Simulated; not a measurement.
# Photoemission of a GaN sheet with a substitutional Se in every 14 sites, part 3 of 5

What would XPS and angle-resolved spectra of a GaN sheet with a substitutional Se in every 14 sites look like?

DFT, PBEsol, plane-wave PAW, default files, scalar-relativistic.

So far, work function, upper face (eV): step 3 (relaxation) 3.72.

## 4. Bands, DOS and potential

The main run: bands along the zone's path, the projected DOS and the planar potential. The cell holds 7 small cells, so the bands are unfolded.

Contents of input.yaml:

```yaml
crystal:
  lattice:
    - [8.025, 2.7799415461, 0.0]
    - [-6.42, 5.5598830923, 0.0]
    - [0.0, 0.0, 14.641820361]
  atoms:
    - { symbol: Se, position: [0.2330651602, 0.0416786078, 0.5853794362], spin: 0.3 }
    - { symbol: Ga, position: [0.6168505276, 0.522905266, 0.4749403397] }
    - { symbol: "N", position: [0.5248321928, 0.9025306892, 0.4772350084] }
    - { symbol: "N", position: [0.0946120749, 0.6175722779, 0.4646671719] }
    - { symbol: Ga, position: [0.7624232225, 0.948589816, 0.4741011393] }
    - { symbol: Ga, position: [0.1841236244, 0.2505962141, 0.4966560691], spin: 0.3 }
    - { symbol: Ga, position: [0.9038005262, 0.3825607458, 0.4696827623] }
    - { symbol: Ga, position: [0.4916677479, 0.0970751105, 0.4955937771], spin: 0.3 }
    - { symbol: "N", position: [0.9467165617, 0.1891046016, 0.4786326797] }
    - { symbol: "N", position: [0.806733256, 0.7584663619, 0.4673171506] }
    - { symbol: "N", position: [0.665537265, 0.3334744197, 0.4739102381] }
    - { symbol: Ga, position: [0.3312908933, 0.6672951593, 0.471810825] }
    - { symbol: Ga, position: [0.0482714115, 0.811137682, 0.4550469873], spin: 0.3 }
    - { symbol: "N", position: [0.3797335179, 0.4772874622, 0.4768907614] }
magnetization:
  spin_polarized: true
kpoints:
  mp_grid: { grid: [6, 6, 1] }
scf:
  occupations: { method: fermi_dirac, width: 0.03 }
  n_extra_bands: 19
hamiltonian:
  xc: pbesol
  pseudopotentials: { kind: paw }
output:
  forces: true
  write_potential: true
  volumetric_format: []
  dos:
    projected: true
    de: 0.05
    e_range: [-30, 12]
    method: { smearing: { sigma: 0.15, scheme: gaussian } }
  eigenstates:
    kpoints:
      - [0.33333333, 0.33333333, 0.0]
      - [0.25, 0.3125, 0.0]
      - [0.16666667, 0.29166667, 0.0]
      - [0.08333333, 0.27083333, 0.0]
      - [0.0, 0.25, 0.0]
      - [-0.08333333, 0.22916667, 0.0]
      # [... 30 more points ...]
      - [0.375, 0.125, 0.0]
      - [0.35416667, 0.22916667, 0.0]
    e_range: [-10.0, 5.0]
    unfold: { supercell_matrix: [[3, 1, 0], [-1, 2, 0], [0, 0, 1]] }
efield:
  axis: 3
  dipole_correction: true
```

Started as:

```sh
> dft run input.yaml --threads 4 --pin off --max-ram 14336MiB --backend cpu --events-out ev --progress --plain --runs-dir out
```

Numbers of over 12 decimals in the logs are rounded to 6 here.

Log:

```text
[...]
Crystal: 14 atoms, lattice volume = 914.606 Å³
Basis set: ecut = 420 eV, 17899 PW (Γ), exchange–correlation on 120×120×200 points (8 copies of the dense FFT grid, shifted against one another)
Bands: 88, of which v1, the nominal top of the filled ones, is band 69 counted from 1 (68 counted from 0)
Symmetry: 1 space group operations
k-points: 20 of 36 (time reversal used)
[...]
Starting moments: Σ|m| = 1.2 μB on 4 of 14 sites
[...]
SCF iter   1: F=—  HF=-33914.903011 eV  |F-HF|=—  |Δ(HF+E_count)|=         —  Δρ=3.63e-2 (↑3.58e-2 ↓3.63e-2)  dr2=6.25e1  dr2_m=6.72e-1  M=0.068 μB ∫|m|=0.096 μB  β_m=0.30  ethr=3.10e-3  p=-0.000 e·Å  D=-3.54e-6 V/Å  ΔV_dip=0.00 eV  dr2_dipole=2.38e-2  V_vac-E_F(+/−)=5.59/5.59 eV  ⟨swp⟩=7.0  Hψ=14635  notcnv=0  defer=192
[...]
SCF iter  15: F=—  HF=-33898.327524 eV  |F-HF|=—  |Δ(HF+E_count)|=   1.15e-2  Δρ=6.38e-4 (↑6.38e-4 ↓4.91e-4)  dr2=1.12e-3  dr2_m=2.61e-3  M=0.774 μB ∫|m|=0.818 μB  β_m=0.65  ethr=1.47e-8  p=0.013 e·Å  D=2.65e-3 V/Å  ΔV_dip=-0.04 eV  dr2_dipole=1.66e-5  V_vac-E_F(+/−)=3.68/3.72 eV  ⟨swp⟩=4.6  Hψ=9113  notcnv=0  defer=565
density mixer auto → msr1: gapped (density of states about μ 0.18 of a free-electron gas's, 134 screened modes)
SCF iter  16: F=—  HF=-33898.331006 eV  |F-HF|=—  |Δ(HF+E_count)|=   3.48e-3  Δρ=6.43e-4 (↑6.43e-4 ↓4.70e-4)  dr2=1.59e-3  dr2_m=2.53e-3  M=0.826 μB ∫|m|=0.872 μB  β_m=0.82  ethr=1.47e-8  p=0.014 e·Å  D=2.67e-3 V/Å  ΔV_dip=-0.04 eV  dr2_dipole=3.92e-5  V_vac-E_F(+/−)=3.69/3.73 eV  ⟨swp⟩=3.5  Hψ=7019  notcnv=0  defer=566
[...]
SCF iter  26: F=-33898.342616 eV  HF=-33898.342616 eV  |F-HF|=3.71e-10  |Δ(HF+E_count)|=   2.56e-9  Δρ=1.63e-7 (↑1.07e-7 ↓1.63e-7)  dr2=3.74e-10  dr2_m=9.41e-11  M=0.951 μB ∫|m|=1.019 μB  ethr=3.44e-12  p=0.022 e·Å  D=4.28e-3 V/Å  ΔV_dip=-0.06 eV  dr2_dipole=4.26e-12  V_vac-E_F(+/−)=3.67/3.73 eV  ⟨swp⟩=7.4  Hψ=21183  notcnv=0
SCF 1 converged in 26 iterations: F = -33898.342616 eV  dr2 = 3.74e-10
[...]
efield: sawtooth ramp at fractional position 0.9702 (kept from the solve that this one continues, or follows in the run), width 0.1000; the density the first Hamiltonian is built on has a dipole p = 0.022 e·Å; the dipole correction subtracts the counter field D = 4.28e-3 V/Å, which shifts the + side's vacuum level by -0.06 eV against the − side's; the planar-averaged density in the ramp window peaks in size at 1.0e-5 e/Å³
SCF converged after 26 iterations
Magnetization: 0.9512 μB (68.9756 up, 68.0244 down)
Absolute magnetization: 1.0024 μB (∫|ρ↑−ρ↓|, with the PAW one-centre terms)
[...]
Per-site moments (μB) at R_I (Å): [(0.097419, 0.988273), (0.00380661, 0.759403), (0.00576336, 0.754644), (0.047860, 0.758458), (0.00114117, 0.756839), (0.00165895, 0.755206), (0.00369362, 0.758458), (0.00167595, 0.754644), (0.010644, 0.755531), (0.048055, 0.756839), (0.00496484, 0.754717), (0.000537475, 0.758468), (0.056642, 0.774225), (0.00948611, 0.755206)]
Free energy (F): -33898.342616 eV
[...]
Internal energy: -33898.338951 eV  (E = F + TS)
E sigma→0 (E₀):  -33898.340783 eV
Entropy (-TS):   -0.003664 eV (-0.262 meV/atom)
Fermi energy:    -0.803856 eV
Dipole field:    D = 0.004278 V/Å  (p = 0.021623 e·Å, saw-weighted, corrected)
Work function:   Φ+ = 3.6693 eV   Φ− = 3.7319 eV
[...]
--- Forces (eV/Å), atoms counted from 1 ---
  atom   1  Se     0.00290895     0.03253132     0.02257208
  atom   2  Ga    -0.00626368     0.01257557    -0.00588892
  atom   3  N      0.01640718     0.00587636     0.00520970
  atom   4  N      0.03611681    -0.04753777     0.02046581
  atom   5  Ga     0.02126380    -0.01462995    -0.01133100
  atom   6  Ga     0.00889058    -0.00782271     0.00145352
  atom   7  Ga     0.00942315     0.02039884    -0.00252014
  atom   8  Ga    -0.01381070    -0.02267828     0.00606527
  atom   9  N     -0.01822349    -0.00160093     0.00372455
  atom  10  N     -0.02955574    -0.04155607     0.02489522
  atom  11  N      0.00199110     0.01291952     0.00182631
  atom  12  Ga    -0.02666372     0.00226854    -0.00605710
  atom  13  Ga    -0.00192833     0.04853446    -0.06850769
  atom  14  N     -0.00055658     0.00072559     0.00808777
  max |Σ_I F_I| component: 4.63e-6 eV/Å
--- Band table (eV; the first three rows and the last of 40) ---
  k-point 0 ↑: bands = [... 65 lower, -3.5316, -3.0906, -2.9436, -1.3113, 0.1779, 1.0510, 1.1209, 2.0722, ... 15 higher]
  k-point 1 ↑: bands = [... 65 lower, -3.3259, -3.1516, -3.0444, -1.1891, 0.2020, 1.1101, 1.1214, 1.8778, ... 15 higher]
  k-point 2 ↑: bands = [... 65 lower, -3.4012, -3.1118, -3.0358, -0.9814, 0.3181, 1.0626, 1.1821, 1.7076, ... 15 higher]
  k-point 19 ↓: bands = [... 65 lower, -3.3336, -3.0314, -2.8547, -0.1585, 0.5297, 1.1871, 1.3022, 1.6906, ... 15 higher]
```

Run time: 11 min. Hardware: 4 threads of Arm Neoverse V1, shared host; peak memory 4.6 GiB; 44 min of CPU time.

This step gave:

```yaml
free_energy: -33898.3426 eV
energy_at_zero_smearing: -33898.3408 eV
smearing_term_ts: 0.003664 eV
fermi_energy: -0.8039 eV
magnetization: 0.9512 μB
absolute_magnetization: 1.002 μB
zero_of_energy: Fermi level
dos_at_the_fermi_level: 1.863 states/eV/cell
work_function_upper_face: 3.669 eV
work_function_lower_face: 3.732 eV
```

A(k,E), total, spin up over k along the path and E. Zero: Fermi level.

Ten even steps from '0' (0.00 eV⁻¹) to '9' (2.55 eV⁻¹), each cell a mean:
```
011221243114652125311111111100
111222224542114653222111111111
332233444468997543334443433333
211101221100000122222122221112
001111112221111112111111100100
000000001122222210000000000000
000000000000000000000000000000
000000000112121110000000000000
000000000000000000000000000000
000000000000000000000000000000
343210000013432100001233233333
000233212434444322223211111100
100001365431002455442211111111
000113423444555432333434310000
000142122121111222100000133000
002300011000000001100000001300
441001210000000001210000000244
000123100000000000022000000000
333320000000000000003300001243
111000000000000000000245434211
000000000000000000000000000000
000000000000000000000000000000
```
Columns: k along the path (Å⁻¹) from 0 to 3.09; rows upwards: E (eV) from -9.7 to 4.7.

A(k,E), total, spin dn over k along the path and E. Zero: Fermi level.

Values in eV⁻¹, 12 rows by 16 columns, each cell a mean:
```
0.29 0.42 0.64 0.61 1.00 0.92 0.70 0.80 1.04 0.92 0.50 0.38 0.33 0.45 0.37 0.30
0.67 0.64 0.68 0.85 0.74 0.88 1.21 1.09 0.75 0.78 0.91 0.92 0.94 0.78 0.67 0.66
0.20 0.21 0.26 0.35 0.55 0.47 0.43 0.44 0.55 0.47 0.33 0.36 0.34 0.32 0.24 0.20
0.09 0.08 0.07 0.08 0.17 0.38 0.40 0.41 0.29 0.14 0.10 0.10 0.12 0.10 0.09 0.09
0.01 0.01 0.01 0.01 0.01 0.02 0.15 0.06 0.02 0.01 0.01 0.01 0.01 0.01 0.01 0.01
0.55 0.59 0.21 0.11 0.11 0.25 0.47 0.37 0.16 0.10 0.14 0.38 0.41 0.47 0.50 0.58
0.25 0.25 0.51 0.69 1.06 0.98 0.72 0.84 1.05 1.03 0.88 0.49 0.46 0.35 0.33 0.26
0.14 0.18 0.61 0.83 0.83 0.89 0.91 0.79 0.88 0.65 0.64 0.68 0.67 0.58 0.19 0.13
0.56 0.79 0.32 0.42 0.32 0.10 0.05 0.07 0.13 0.45 0.14 0.10 0.14 0.24 0.62 0.44
0.55 0.22 0.56 0.29 0.07 0.06 0.06 0.06 0.06 0.18 0.58 0.19 0.07 0.09 0.16 0.50
0.57 0.60 0.23 0.07 0.05 0.04 0.03 0.04 0.04 0.06 0.15 0.60 0.66 0.70 0.67 0.57
0.01 0.01 0.01 0.00 0.00 0.00 0.00 0.00 0.00 0.00 0.00 0.01 0.02 0.02 0.01 0.01
```
Columns: k along the path (Å⁻¹) from 0 to 3.09; rows upwards: E (eV) from -9.7 to 4.7.

Peaks of A(k,E) at the labelled points: for each region the eleven nearest the zero at most, each over 6 % of that point's highest, less those above the energy where the solved bands run out; weight and spread sum the levels within three half widths or 0.3 eV, so near peaks share levels. Peaks of the spectral function:

| point | weight on | E (eV) | A (1/eV) | weight near the peak | rms spread of levels (eV) |
| --- | --- | --- | --- | --- | --- |
| K | total | -3.02 | 0.776 | 0.349 | 0.121 |
| K | total | -2.4 | 1.233 | 0.868 | 0.116 |
| K | total | -2.1 | 6.679 | 1.352 | 0.061 |
| K | total | -0.06 | 0.899 | 0.139 | 0 |
| K | total | 0.68 | 0.745 | 0.116 | 0 |
| K | total | 1.46 | 0.78 | 0.29 | 0.076 |
| K | total | 1.56 | 0.986 | 0.29 | 0.076 |
| K | total | 2.24 | 1.237 | 0.268 | 0.056 |
| K | total | 2.62 | 2.103 | 1.113 | 0.145 |
| K | total | 2.84 | 3.857 | 1.097 | 0.136 |
| K | total | 3.22 | 1.593 | 0.638 | 0.109 |
| Γ | total | -2.98 | 4.987 | 1.54 | 0.096 |
| Γ | total | -2.78 | 3.038 | 1.576 | 0.102 |
| Γ | total | -2.26 | 4.721 | 1.326 | 0.084 |
| Γ | total | -2.14 | 3.215 | 1.326 | 0.084 |
| Γ | total | -0.5 | 3.009 | 0.471 | 0 |
| Γ | total | -0.04 | 4.239 | 0.656 | 0 |
| Γ | total | 0.98 | 3.065 | 0.469 | 0 |
| Γ | total | 1.32 | 1.851 | 0.277 | 0 |
| Γ | total | 1.92 | 1.494 | 0.554 | 0.086 |
| Γ | total | 2.06 | 1.834 | 0.554 | 0.086 |
| Γ | total | 3.06 | 5.611 | 2.876 | 0.132 |
| M | total | -2.54 | 0.813 | 0.811 | 0.231 |
| M | total | -2.26 | 5.459 | 1.205 | 0.087 |
| M | total | -0.08 | 0.895 | 0.138 | 0 |
| M | total | 0.64 | 0.843 | 0.129 | 0 |
| M | total | 1.22 | 0.933 | 0.235 | 0.056 |
| M | total | 1.32 | 0.882 | 0.235 | 0.056 |
| M | total | 1.8 | 0.822 | 0.442 | 0.109 |
| M | total | 2.08 | 2.725 | 0.669 | 0.106 |
| M | total | 2.56 | 1.598 | 1.069 | 0.141 |
| M | total | 2.62 | 1.557 | 1.069 | 0.141 |
| M | total | 2.84 | 3.391 | 1.39 | 0.171 |

The DOS has structure finer than the step of the table below, so its rows give means over 1 eV, whole bins alone (the curve runs from -19.2 to 4.67 eV). Peaks (eV: height): total -16.8: 17.6, -15.2: 94.6, -4.3: 11.4, 3.3: 18.9; N 2p -7.7: 4.16, -3.9: 6.41, -2.9: 6.69, -2.2: 8.78; Ga 4p -13.3: 2.01, -4.3: 2.68, 2.1: 3.64, 3.3: 11.1; Ga 4s -7.7: 3.14, 1.3: 1.27, 2.0: 1.63, 4.2: 1.28; Se 4p -4.4: 1.56, -3.4: 1.98, -0.1: 0.494, 1.9: 0.580.

DOS against E, zero at the Fermi level; means over each step; 7 of 8 lines; values in states/eV/cell:

| E (eV) | total | N 2p | Ga 4p | Ga 4s | Se 4p | N 2s | Ga 3d |
| --- | --- | --- | --- | --- | --- | --- | --- |
| -18 | 0.0491 | 7.4e-5 | 0.00223 | 0.00861 | 3.0e-5 | 0.0199 | 0.0178 |
| -17 | 11.4 | 0.0334 | 1.00 | 0.690 | 0.00246 | 4.02 | 5.57 |
| -16 | 18.9 | 0.247 | 0.125 | 0.0444 | 0.0238 | 0.277 | 18.0 |
| -15 | 40.3 | 0.470 | 0.0688 | 0.0996 | 0.00840 | 0.130 | 39.4 |
| -14 | 7.96 | 0.0980 | 0.904 | 0.723 | 0.0107 | 1.54 | 3.82 |
| -13 | 5.48 | 0.0318 | 0.875 | 0.169 | 0.00235 | 1.70 | 2.32 |
| -12 | 0 | 0 | 0 | 0 | 0 | 0 | 0 |
| -11 | 0 | 0 | 0 | 0 | 0 | 0 | 0 |
| -10 | 0 | 0 | 0 | 0 | 0 | 0 | 0 |
| -9 | 4.2e-4 | 2.1e-4 | 2.8e-5 | 1.6e-4 | 8.6e-6 | 0 | 0 |
| -8 | 4.98 | 2.46 | 0.317 | 1.83 | 0.157 | 0.0561 | 0.0840 |
| -7 | 3.94 | 1.84 | 0.268 | 1.27 | 0.225 | 0.173 | 0.0918 |
| -6 | 3.84 | 1.91 | 0.589 | 0.669 | 0.323 | 0.196 | 0.0826 |
| -5 | 5.53 | 3.04 | 1.09 | 0.435 | 0.648 | 0.156 | 0.0951 |
| -4 | 9.79 | 5.71 | 2.15 | 0.213 | 1.35 | 0.0808 | 0.154 |
| -3 | 9.09 | 6.13 | 1.45 | 0.0907 | 1.11 | 0.0350 | 0.178 |
| -2 | 4.82 | 4.00 | 0.328 | 0.0164 | 0.325 | 0.0109 | 0.0677 |
| -1 | 0.0486 | 0.00449 | 0.0128 | 0.0142 | 0.0101 | 0.00439 | 2.0e-4 |
| 0 | 1.45 | 0.184 | 0.465 | 0.361 | 0.264 | 0.105 | 0.00577 |
| 1 | 2.35 | 0.235 | 0.715 | 0.634 | 0.264 | 0.337 | 0.00808 |
| 2 | 5.24 | 0.622 | 2.32 | 1.04 | 0.320 | 0.451 | 0.0183 |
| 3 | 12.7 | 1.67 | 7.31 | 1.05 | 0.177 | 0.678 | 0.0232 |
| 4 | 9.01 | 0.994 | 2.94 | 0.992 | 0.295 | 0.414 | 0.0173 |

Simulated valence spectra by photon energy, shown to 13 eV, since a deeper line would dwarf them at some energies; the 100 % can be that line's tail at the edge; this run's widths, added to any smearing of the DOS itself: Gaussian 0.3 eV, Lorentzian 0.2 eV plus 0.05 an eV of depth. Table of intensity by binding energy, zero at the Fermi level; values in % of the maximum within 13 eV:

| binding energy (eV) | 21.2 eV | 60 eV | 900 eV | 1486.7 eV | 9251.7 eV |
| --- | --- | --- | --- | --- | --- |
| -1.0 | 1.27 | 1.90 | 1.49 | 1.60 | 1.35 |
| -0.5 | 1.91 | 2.49 | 1.88 | 2.17 | 2.39 |
| 0.0 | 7.50 | 6.39 | 5.98 | 8.83 | 16.5 |
| 0.5 | 6.43 | 6.08 | 4.96 | 7.05 | 12.5 |
| 1.0 | 5.08 | 5.95 | 2.73 | 3.20 | 3.37 |
| 1.5 | 11.1 | 12.4 | 3.61 | 4.21 | 3.87 |
| 2.0 | 55.8 | 60.4 | 10.1 | 12.2 | 10.9 |
| 2.5 | 92.4 | 98.2 | 17.5 | 22.1 | 20.8 |
| 3.0 | 96.6 | 97.3 | 23.9 | 31.4 | 32.2 |
| 3.5 | 97.8 | 91.8 | 28.6 | 39.2 | 43.2 |
| 4.0 | 92.9 | 90.0 | 27.1 | 37.2 | 44.0 |
| 4.5 | 79.7 | 78.0 | 26.3 | 36.7 | 50.1 |
| 5.0 | 52.0 | 53.8 | 19.1 | 26.3 | 40.4 |
| 5.5 | 39.5 | 43.3 | 16.9 | 23.3 | 40.7 |
| 6.0 | 32.0 | 37.3 | 16.5 | 23.0 | 45.8 |
| 6.5 | 28.4 | 34.9 | 17.6 | 24.9 | 55.8 |
| 7.0 | 28.7 | 37.0 | 18.7 | 27.0 | 67.6 |
| 7.5 | 37.5 | 48.6 | 23.3 | 34.9 | 97.2 |
| 8.0 | 29.8 | 39.9 | 19.6 | 28.5 | 78.1 |
| 8.5 | 10.7 | 16.8 | 11.3 | 14.1 | 28.1 |
| 9.0 | 4.33 | 9.64 | 9.49 | 10.2 | 12.2 |
| 9.5 | 2.49 | 8.27 | 10.1 | 10.2 | 8.32 |
| 10.0 | 1.69 | 8.46 | 11.6 | 11.4 | 7.25 |
| 10.5 | 1.25 | 9.52 | 14.0 | 13.6 | 7.44 |
| 11.0 | 0.974 | 11.5 | 17.7 | 17.0 | 8.66 |
| 11.5 | - | 14.9 | 23.5 | 22.6 | 11.3 |
| 12.0 | - | 21.1 | 33.7 | 32.6 | 17.1 |
| 12.5 | - | 35.1 | 55.7 | 54.7 | 32.0 |

Maxima picked by a test of local sharpness, so broad peaks and shoulders can be missing; peaks within 0.45 eV of a curve's cut are left out. Valence peaks, by row:

| photon energy (eV) | binding energy (eV) | height (% of the maximum within 13 eV) | main shell | its share (%) |
| --- | --- | --- | --- | --- |
| 21.2 | 7.6 | 38.23 | N 2p | 87.37 |
| 21.2 | 3.3 | 100 | N 2p | 73.35 |
| 21.2 | 2.4 | 93.51 | N 2p | 86.13 |
| 21.2 | 0.2 | 9.905 | Se 4p | 49.22 |
| 60 | 15.35 | 448.6 | Ga 3d | 96.78 |
| 60 | 7.65 | 49.62 | N 2p | 79.44 |
| 60 | 3.9 | 90.35 | N 2p | 89.67 |
| 60 | 3.1 | 97.81 | N 2p | 91.06 |
| 60 | 2.4 | 100 | N 2p | 94.37 |
| 60 | 0.2 | 8.078 | N 2p | 60.4 |
| 900 | 15.3 | 783.4 | Ga 3d | 98.91 |
| 900 | 7.6 | 23.67 | Ga 4s | 42.56 |
| 900 | 6.4 | 17.73 | Ga 3d | 32.05 |
| 900 | 4.3 | 27.59 | Se 4p | 42.42 |
| 900 | 3.45 | 28.73 | Se 4p | 49.69 |
| 900 | 0.2 | 7.773 | Se 4p | 35.56 |
| 1487 | 15.3 | 708.2 | Ga 3d | 98.14 |
| 1487 | 7.6 | 35.47 | Ga 4s | 56.25 |
| 1487 | 6.4 | 25.08 | Ga 4s | 36.96 |
| 1487 | 4.3 | 38.34 | Se 4p | 47.85 |
| 1487 | 3.5 | 39.28 | Se 4p | 56.93 |
| 1487 | 0.2 | 11.74 | Se 4p | 36.92 |
| 9252 | 15.3 | 136.3 | Ga 3d | 76.44 |
| 9252 | 13.85 | 123.1 | Se 4s | 50.04 |
| 9252 | 7.65 | 100 | Ga 4s | 85.78 |
| 9252 | 4.45 | 50.6 | Se 4p | 37.95 |
| 9252 | 3.55 | 43.35 | Se 4p | 56.2 |
| 9252 | 0.2 | 22.65 | Ga 4s | 61.97 |

From the Fermi level. Planar mean, electrostatic potential against z:

| z (Å) | planar mean, electrostatic potential (eV) |
| --- | --- |
| 0.0 | 3.69 |
| 0.5 | 3.71 |
| 1.0 | 3.73 |
| 1.5 | 3.73 |
| 2.0 | 3.73 |
| 2.5 | 3.73 |
| 3.0 | 3.73 |
| 3.5 | 3.73 |
| 4.0 | 3.71 |
| 4.5 | 3.66 |
| 5.0 | 3.48 |
| 5.5 | 2.79 |
| 6.0 | 0.0597 |
| 6.5 | -8.13 |
| 7.0 | -13.5 |
| 7.5 | -6.49 |
| 8.0 | -0.702 |
| 8.5 | 1.39 |
| 9.0 | 2.09 |
| 9.5 | 3.04 |
| 10.0 | 3.52 |
| 10.5 | 3.63 |
| 11.0 | 3.66 |
| 11.5 | 3.67 |
| 12.0 | 3.67 |
| 12.5 | 3.67 |
| 13.0 | 3.67 |
| 13.5 | 3.67 |
| 14.0 | 3.67 |

Shapes are the site's partial DOS without matrix elements, which overweights lines from ligand s bands. The intensity by emission energy less the core level's binding energy, zero at the Fermi level; read off at these points; 7 of 14 lines; values in % of the unpolarised maximum:

| emission energy less the core level's binding energy (eV) | Se K-beta valence | Se K-beta valence, E along x | Se K-beta valence, E along y | Se K-beta valence, E along z | Se L3-N1 | Ga K-beta valence | Ga K-beta valence, E along x |
| --- | --- | --- | --- | --- | --- | --- | --- |
| -19.0 | 1.40 | 1.39 | 1.30 | 1.50 | 4.83 | 9.46 | 13.3 |
| -18.0 | 1.74 | 1.73 | 1.59 | 1.91 | 8.18 | 17.3 | 24.7 |
| -17.0 | 2.27 | 2.26 | 2.00 | 2.54 | 16.7 | 27.7 | 39.4 |
| -16.0 | 2.91 | 2.93 | 2.51 | 3.27 | 35.3 | 27.7 | 39.1 |
| -15.0 | 3.31 | 3.38 | 2.94 | 3.62 | 57.4 | 29.5 | 41.2 |
| -14.0 | 3.60 | 3.72 | 3.31 | 3.78 | 97.5 | 39.8 | 55.8 |
| -13.0 | 4.03 | 4.24 | 3.76 | 4.08 | 71.0 | 36.9 | 51.8 |
| -12.0 | 4.85 | 5.21 | 4.51 | 4.84 | 26.3 | 21.5 | 29.5 |
| -11.0 | 6.40 | 7.05 | 5.86 | 6.30 | 12.0 | 14.0 | 18.3 |
| -10.0 | 9.25 | 10.5 | 8.26 | 8.94 | 7.40 | 12.7 | 15.8 |
| -9.0 | 14.8 | 17.6 | 12.8 | 14.0 | 6.50 | 16.2 | 19.8 |
| -8.0 | 24.9 | 30.1 | 21.2 | 23.4 | 10.2 | 25.6 | 31.5 |
| -7.0 | 37.5 | 42.6 | 32.8 | 37.0 | 11.7 | 36.1 | 42.9 |
| -6.0 | 53.6 | 57.5 | 48.3 | 55.1 | 10.3 | 53.3 | 59.5 |
| -5.0 | 78.0 | 78.9 | 73.6 | 81.4 | 8.09 | 80.1 | 77.6 |
| -4.0 | 98.8 | 89.1 | 102 | 105 | 7.08 | 99.9 | 79.9 |
| -3.8 | 99.9 | 88.2 | 105 | 106 | 6.57 | 99.5 | 77.0 |
| -3.7 | 99.9 | 87.4 | 106 | 106 | 6.31 | 98.7 | 75.2 |
| -3.4 | 97.6 | 83.6 | 108 | 101 | 5.53 | 94.0 | 68.2 |
| -3.0 | 89.5 | 75.6 | 104 | 88.6 | 4.34 | 83.4 | 56.8 |
| -2.0 | 57.3 | 47.5 | 73.4 | 50.8 | 2.13 | 47.6 | 29.4 |
| -1.0 | 33.0 | 24.7 | 38.7 | 35.5 | 1.46 | 26.4 | 15.6 |
| 0.0 | 22.0 | 13.9 | 21.7 | 29.9 | 1.47 | 19.9 | 10.6 |
| 1.0 | 13.2 | 8.83 | 13.0 | 17.3 | 0.826 | 10.8 | 6.53 |

Sums over each group's atoms; left-over states aren't shared out by site. Site centres, by row:

| group | element | shell | occupied states | centre of occupied part (eV) | centre up to the window's top (eV) |
| --- | --- | --- | --- | --- | --- |
| centre | Se | 4s | 1.727 | -13.08 | -11.57 |
| centre | Se | 4p | 4.362 | -4.188 | -2.793 |
| centre | Ga | 4s | 2.973 | -8.339 | -4.215 |
| centre | Ga | 4p | 4.208 | -7.101 | -1.218 |
| centre | Ga | 3d | 29.93 | -15.35 | -15.33 |
| next shell | N | 2s | 8.452 | -14.54 | -11.25 |
| next shell | N | 2p | 26.12 | -4.691 | -3.736 |
| far | Ga | 4s | 3.505 | -9.301 | -4.684 |
| far | Ga | 4p | 5.273 | -7.856 | -1.362 |
| far | Ga | 3d | 39.88 | -15.11 | -15.09 |

(Part 3 of 5 ends here.)

[Logs are printed without paths, hosts, clocks, repeated set-up lines and the standing remarks that a program may print on its own settings, such as how far it seeks lower states.]

[Hosts, paths, dates, database ids (printed as entryN), source tags and the programs' standing remarks are cut or masked in the printed files.]

[Maps of the electrostatic potential energy from the program leave out the sawtooth potential of an applied field or a dipole correction, so their vacuum need not be flat; work functions include it.]
